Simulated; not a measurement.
**Molecular dynamics of graphene/graphane periodic stack (74 atoms)**

How do the atoms of graphene/graphane periodic stack (74 atoms) move, and what local order do they keep?

Main program and level: unnamed code; Kohn-Sham DFT, PBE+D4, PAW (set soft_2), plane waves.

## 1. Starting point

The cell holds 74 atoms: 50 C and 24 H. Its edges and angles: a = 8.834 Å, b = 8.834 Å, c = 8.340 Å, α = 90.0°, β = 90.0°, γ = 120.0°. It derives from C and CH. 13 cells of graphene (a = 2.46 Å, strained -0.40 %) and 12 cells of graphane (a = 2.54 Å, +0.40 %) on one hexagonal cell, twist 16.10 deg; facing planes 2.82, 2.84 Å apart; periodic along z; displaced by a Gaussian of 0.01 Å. Regions: layer 1, 26 atoms (26 C); layer 2, 48 atoms (24 C and 24 H).

## 2. Dynamics started at 900 K

A Langevin thermostat couples each atom to a heat bath, at the price of damped dynamics. The time step is 0.5 fs, short enough for the stretching of bonds to hydrogen.

File input.yaml:

```yaml
crystal:
  lattice:
    - [8.8342, 0.0, 0.0]
    - [-4.4171, 7.65064, 0.0]
    - [0.0, 0.0, 8.34]
  atoms:
    - { symbol: C, position: [0.25515, 0.89513, 0.99996] }
    - { symbol: C, position: [0.20566, 0.71752, 0.99917] }
    - { symbol: C, position: [0.3337, 0.66723, 0.00064] }
    - { symbol: C, position: [0.28386, 0.48637, 0.001] }
    [... 64 atom lines left out ...]
    - { symbol: H, position: [0.93384, 0.08521, 0.66009] }
    - { symbol: H, position: [0.93534, 0.92018, 0.33828] }
    - { symbol: C, position: [0.93393, 0.58817, 0.52751] }
    - { symbol: C, position: [0.93449, 0.42059, 0.47178] }
    - { symbol: H, position: [0.93558, 0.58758, 0.66032] }
    - { symbol: H, position: [0.93456, 0.42009, 0.33854] }
kpoints:
  mp_grid: { grid: [1, 1, 1] }
hamiltonian:
  xc: pbe
  dispersion: d4
scf:
  occupations: { method: gaussian, width: 0.05 }
output:
  forces: true
md:
  timestep: 0.5
  n_steps: 71
  ensemble: nvt_langevin
  temperature: 900
  initial_velocities: maxwell_boltzmann
  seed: 4050
```

Run with:

```console
dft run input.yaml --threads 4 --pin off --max-ram 8192MiB --backend cpu --events-out ev --progress --plain --runs-dir out
```

Wall time 5.3 min (4 threads of Arm Neoverse V1, shared host); peak memory 0.65 GiB.

The program notes that it switched symmetry off.

Rows from the run:

```csv
time (fs),T (K),potential (meV/atom)
0.0,888,0.0
2.5,666,25.1
4.5,426,56.1
7.0,274,81.3
9.5,297,79.7
12.0,478,54.8
14.0,571,46.7
16.5,553,53.6
19.0,477,64.5
21.5,449,73.5
23.5,473,69.2
26.0,575,58.4
28.5,584,60.9
31.0,596,61.5
33.0,553,67.4
35.5,606,69.4
```

Mean square displacement from the first frame to the last: C 0.0098 Å², H 0.030 Å².

Table of mean square displacement by time lag:

```csv
time lag (fs),C (Å²),H (Å²)
0.50,2.8e-5,3.2e-4
1.00,1.1e-4,0.00125
1.50,2.5e-4,0.00277
2.50,6.7e-4,0.00734
3.00,9.4e-4,0.0103
4.00,0.00161,0.0171
4.50,0.00199,0.0209
5.50,0.00284,0.0287
6.00,0.00330,0.0327
7.00,0.00425,0.0405
7.50,0.00474,0.0443
8.50,0.00573,0.0517
9.00,0.00623,0.0552
9.50,0.00672,0.0587
10.50,0.00767,0.0653
11.00,0.00813,0.0684
12.00,0.00900,0.0744
12.50,0.00940,0.0772
13.50,0.0101,0.0823
14.00,0.0105,0.0845
15.00,0.0111,0.0881
15.50,0.0114,0.0894
16.50,0.0118,0.0908
17.00,0.0120,0.0909
18.00,0.0123,0.0899
```

The drift taken off is the plain mean over atoms, not the centre of mass, so with hydrogen in the cell the heavy atoms' values at short lags are too large.

Over the second half of 36 fs the temperature averages 535 K, rising from about 467 to 572 K (means over the first and last quarter of that half). From first frame to last H has the largest mean square displacement, 0.030 Å² at the end; the farthest move is 0.39 Å. The mean temperature of 535 K lies well off the 900 K of the input, so the thermostat hasn't yet brought the run to equilibrium. The run spans 0.04 ps, too short for its means to be equilibrium values.

## 3. Structure statistics late in the run

The g(r) is a mean over the second half; what follows it is taken at the last frame.

Density 1.84 g/cm³, 7.617 Å³ an atom.

Mean of 13 frames. Pair distribution functions g(r), in bins of 0.1 Å:

```csv
r (Å),total,C-C,C-H,H-H
0.95,0.01,0.00,0.03,0.00
1.05,1.07,0.00,2.44,0.00
1.15,2.02,0.00,4.62,0.00
1.25,0.05,0.00,0.11,0.00
1.35,1.07,2.33,0.00,0.00
1.45,2.60,5.70,0.00,0.00
1.55,1.72,3.76,0.00,0.00
1.65,0.28,0.60,0.00,0.00
1.75,0.01,0.03,0.00,0.00
1.85,0.00,0.00,0.00,0.00
1.95,0.10,0.00,0.22,0.00
2.05,0.67,0.00,1.48,0.20
2.15,1.15,0.00,2.50,0.51
2.25,0.69,0.00,1.26,1.37
2.35,0.73,0.70,0.34,2.44
2.45,2.30,4.14,0.13,3.39
2.55,1.97,2.90,0.55,3.84
2.65,1.29,0.89,1.42,2.53
2.75,1.37,0.48,2.26,1.53
2.85,1.70,1.31,2.20,1.32
2.95,1.23,0.91,1.38,2.01
3.05,0.93,0.45,1.10,2.25
3.15,0.59,0.05,0.90,1.66
3.25,0.62,0.00,1.33,0.40
3.35,0.60,0.00,1.37,0.00
3.45,0.49,0.00,1.11,0.00
3.55,0.39,0.01,0.88,0.03
3.65,0.45,0.35,0.63,0.12
3.75,0.96,1.44,0.61,0.38
3.85,0.74,0.99,0.52,0.61
3.95,0.89,1.16,0.62,0.90
4.05,0.87,0.55,1.21,0.89
4.15,1.09,0.79,1.43,0.99
4.25,1.45,1.65,1.34,1.02
4.35,1.32,1.38,1.26,1.33
4.45,1.38,1.42,1.25,1.76
4.55,1.20,0.97,1.30,1.78
4.65,1.01,0.85,0.99,1.74
4.75,0.85,0.89,0.63,1.59
4.85,1.00,1.47,0.45,1.23
4.95,1.06,1.48,0.61,1.07
5.05,1.26,1.80,0.77,0.98
5.15,1.33,1.83,0.90,0.95
5.25,1.08,1.15,1.11,0.71
```

Bonds by pair of elements; cutoffs follow the first minimum of g(r), held within bounds set by covalent radii, and pairs that aren't listed don't count as bonded:

```csv
pair A-B,cutoff (Å),bonds,mean length (Å),spread (Å),shortest (Å),B about A,A about B
C-C,1.98,75,1.48,0.075,1.33,3,3
C-H,1.39,24,1.10,0.036,1.03,0.48,1
```

How many atoms have how many bonded neighbours:

```csv
element,mean,1,3,4
C,3.48,0,26,24
H,1,24,0,0
```

Bond angles, per cent of each kind in bins of 5°:

```csv
angle (°),C-C-C,C-C-H
95–100,0.0,11.1
100–105,1.3,23.6
105–110,12.0,37.5
110–115,29.3,20.8
115–120,31.3,4.2
120–125,25.3,2.8
125–130,0.7,0.0
```

Bond angles (no mean is given where the spread exceeds 20°):

```csv
angle,count,mean (°),spread (°)
C-C-C,150,116,5.2
C-C-H,72,107,5.5
```

Bond length by coordination (bonds to H left out):

```csv
element,coordination,atoms,mean bond length (Å)
C,3,26,1.42
C,4,24,1.54
```

Rings of the network by King's shortest-path rule, up to 12 atoms, one path for each pair of neighbours; H, halogens, alkali and alkaline-earth atoms are left out, and the last column divides by all other atoms, bonded or not:

```csv
ring size (atoms),rings,per network atom
6,25,0.5
```

By these cutoffs 52 % of C atoms have 3 and all H atoms have 1 bonded neighbour. The C-C-C angle averages 116° with a spread of 5°. All rings counted have 6 atoms.

## 4. Single point at the last frame

The last frame is solved once more, with the analyses that the dynamics left out.

File input.yaml:

```yaml
crystal:
  lattice:
    - [8.8342, 0.0, 0.0]
    - [-4.4171, 7.65064, 0.0]
    - [0.0, 0.0, 8.34]
  atoms:
    - { symbol: C, position: [0.25745, 0.90241, 0.98931] }
    - { symbol: C, position: [0.20973, 0.72387, 0.9908] }
    - { symbol: C, position: [0.34284, 0.66881, 0.98837] }
    - { symbol: C, position: [0.28367, 0.4903, 0.99257] }
    [... 64 atom lines left out ...]
    - { symbol: H, position: [0.96176, 0.09589, 0.65216] }
    - { symbol: H, position: [0.93648, 0.9113, 0.34852] }
    - { symbol: C, position: [0.93123, 0.57698, 0.53056] }
    - { symbol: C, position: [0.92053, 0.40527, 0.47346] }
    - { symbol: H, position: [0.93032, 0.57344, 0.65467] }
    - { symbol: H, position: [0.92691, 0.41543, 0.34705] }
kpoints:
  mp_grid: { grid: [2, 2, 2] }
hamiltonian:
  xc: pbe
  dispersion: d4
scf:
  occupations: { method: gaussian, width: 0.05 }
output:
  forces: true
  stress: true
  populations: true
  dos:
    method: { smearing: { sigma: 0.15 } }
    de: 0.1
    projected:
      site_lists:
        C: [C]
        H: [H]
        layer_1: [0, 1, 2, 3, 4, 5, 6, 7, 8, 9, 10, 11, 12, 13, 14, 15, 16, 17, 18, 19, 20, 21, 22, 23, 24, 25]
        layer_2: [26, 27, 28, 29, 30, 31, 32, 33, 34, 35, 36, 37, 38, 39, 40, 41, 42, 43, 44, 45, 46, 47, 48, 49, 50, 51, 52, 53, 54, 55, 56, 57, 58, 59, 60, 61, 62, 63, 64, 65, 66, 67, 68, 69, 70, 71, 72, 73]
  eigenvalues: true
  write_density: true
  write_potential: true
  volumetric_format: npy
  elf: true
```

Run time: 44 s. Hardware: 4 threads; peak memory 2.5 GiB.

Read from the output:

```
free energy                : -12935.2623 eV
free energy per atom       : -174.8008 eV/atom
SCF cycles                 : 9
pressure                   : 1.16 GPa
r.m.s. force component     : 1.449 eV/Å
longest force              : 5.767 eV/Å
Fermi energy               : 5.431 eV
spilling of the projection : 0.00804
```

Neighbours are counted within 1.98 Å (C-C), 1.39 Å (C-H), the cutoffs taken from the dynamics.

Length of the force by element and coordination:

```csv
element,coordination,atoms,mean length of the force (eV/Å),spread,least,most
C,all,50,2.68,1.16,1.06,5.77
C,3,26,2.44,1.04,1.20,5.77
C,4,24,2.93,1.23,1.06,5.55
H,all,24,1.17,0.564,0.248,2.63
```

Löwdin charges by element and coordination (they lack the spilled electrons, 0.024 e an atom on average):

```csv
element,coordination,atoms,mean charge (e),spread,least,most
C,all,50,-0.0318,0.0717,-0.134,0.0433
C,3,26,0.0365,0.0033,0.0289,0.0433
C,4,24,-0.106,0.0124,-0.134,-0.0857
H,all,24,0.141,0.0164,0.105,0.172
```

By region:

```csv
region,atoms,mean length of the force (eV/Å)
layer 1,26,2.44
layer 2,48,2.05
```

States in the cell by windows of 1 eV, zero at the Fermi level; the larger projections on atomic orbitals stand beside the total:

```csv
from (eV),to (eV),total,C p,layer 2,layer 1,H s,C s
-10,-9,15.8,8.5,13.1,2.5,2.9,4.2
-9,-8,10.7,9.3,1.4,9.2,0.2,1.1
-8,-7,16.3,14.2,6.8,9.4,1.1,0.8
-7,-6,22.6,20.1,11.5,10.9,1.6,0.7
-6,-5,16.7,14.9,8.9,7.7,0.8,0.9
-5,-4,24.8,21.5,15.6,9.1,2.9,0.3
-4,-3,19.1,14.3,14.8,4.2,4.5,0.3
-3,-2,14.6,11.9,9.4,5.1,2.3,0.3
-2,-1,5.1,5.0,3.0,2.1,0.1,0.1
-1,0,0.8,0.8,0.8,0.0,0.0,0.0
0,1,3.5,3.4,0.0,3.4,0.0,0.0
1,2,4.0,3.8,0.0,3.8,0.0,0.0
2,3,3.1,2.8,0.1,2.8,0.1,0.0
3,4,6.9,5.1,1.0,5.0,0.8,0.1
4,5,6.2,2.0,3.1,1.0,1.6,0.5
```

Between -21 and -10 eV lie 77 more states.

The levels nearest the highest filled one (over half full), pooled over k-points and spins:

```csv
level less the highest filled one (eV),occupation
-0.714,2
-0.711,2
-0.184,2
-0.182,2
-2.0e-4,2
0,2
1.50,0
1.50,0
1.51,0
1.52,0
1.58,0
1.60,0
```

Planar average of the electrostatic potential energy along the normal, with the Fermi level as zero, after a running mean with a triangular window 4 Å wide at its base:

```csv
height (Å),potential energy (eV)
0.0,-9.61
0.3,-8.94
0.4,-8.27
0.7,-6.59
1.0,-4.76
1.1,-3.84
1.4,-2.08
1.7,-0.61
1.8,-0.09
2.1,0.31
2.4,-0.26
2.6,-1.54
2.8,-2.32
3.1,-3.91
3.3,-5.48
3.5,-6.23
3.8,-7.54
4.0,-8.31
4.2,-8.40
4.4,-7.96
4.7,-6.85
4.9,-6.14
5.1,-4.61
5.4,-3.03
5.6,-2.24
5.8,-0.82
6.1,0.03
6.4,-0.04
6.5,-0.43
6.8,-1.72
7.1,-3.41
7.2,-4.31
7.5,-6.14
7.8,-7.88
7.9,-8.62
8.2,-9.54
```

Mean Löwdin charges: C -0.03, H +0.14 e (they miss 0.80 % of the electrons, so they add up to more than the cell's charge). Charges this small depend on the projection, at times even in sign.

## 5. Outcome

```json
{"mean temperature, second half": "535.3 K", "temperature swing, second half": "55.59 K", "free energy per atom": "-174.8008 eV/atom", "density": "1.84 g/cm³", "pressure": "1.16 GPa", "r.m.s. force component": "1.449 eV/Å", "wall time of the 3 DFT runs, those left out included": "6.7 min"}
```

Over the second half of 36 fs the temperature averages 535 K, rising from about 467 to 572 K (means over the first and last quarter of that half). The mean temperature of 535 K lies well off the 900 K of the input, so the thermostat hasn't yet brought the run to equilibrium. The run spans 0.04 ps, too short for its means to be equilibrium values. By these cutoffs 52 % of C atoms have 3 and all H atoms have 1 bonded neighbour. No gap is quoted: the bands of a honeycomb sheet meet or nearly meet at one point of the zone, so the spacing of levels depends on whether the mesh holds it and on how the neighbours disturb the sheet.

Caveats: The dynamics ran on a 1×1×1 mesh and the single point on 2×2×2, so their forces and energies differ by that too. The pressure of a single frame lacks the kinetic term, about 0.97 GPa here.

[Logs are printed without paths, hosts, clocks, repeated set-up lines and the standing remarks that a program may print on its own settings, such as how far it seeks lower states.]

[Hosts, paths, dates, database ids (printed as entryN), source tags and the programs' standing remarks are cut or masked in the printed files.]
